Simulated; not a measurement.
Rows from a G0W0 calculation on MoSeS (2H monolayer (Janus)) (G0W0 on PBE, plane waves, PAW; PAW set soft_1; 6×6×1 mesh, 245 empty bands, screening to 54 eV, PAW set soft_1 files), in eV. Spin-orbit coupling is left out.

```
row                      k  band   start       Σx  Σc at the solution      Vxc
  A  (0.333, 0.333, 0.000)    v2  -7.732  -19.645               2.722  -16.825
  B  (0.333, 0.333, 0.000)    c2  -2.805  -12.987              -4.137  -17.937
  C  (0.333, 0.333, 0.000)    c1  -4.093  -16.005              -3.494  -20.381
  D  (0.333, 0.333, 0.000)    v1  -5.656  -19.102               0.591  -18.707
```

Question: Give the quasiparticle energies and the shift of each level.

The quasiparticle equation reads E = start + Σx + Σc(E) − Vxc.

```
row  E (eV)  shift (eV)
  A  -7.831      −0.099
  B  -1.992      +0.813
  C  -3.211      +0.882
  D  -5.461      +0.196
```

The gap over the computed points goes from 1.55 eV to 2.25 eV.

Limits: not at the basis limit; coarse mesh for a sheet; no spin-orbit coupling.

Cost of the run (G0W0, PBE, MoSeS, 3 atoms, k-mesh 6×6×1, cutoff 420 eV, 245 empty bands, screening cutoff 54 eV, contour deformation): 70 s of wall time on 4 threads of Arm Neoverse V1, shared host.

[Paths, hosts, dates, memory and timing lines, banners, echoed tables and standing remarks are left out of the program output.]

[Logs are printed without paths, hosts, clocks, repeated set-up lines and the standing remarks that a program may print on its own settings, such as how far it seeks lower states.]

[Runs of the session that timed out or met a known fault of the program may be left out.]

[Cells called generated may have been cut or substituted from an entry of the Crystallography Open Database or the Materials Project.]

[Hosts, paths, dates, database ids (printed as entryN), source tags and the programs' standing remarks are cut or masked in the printed files.]
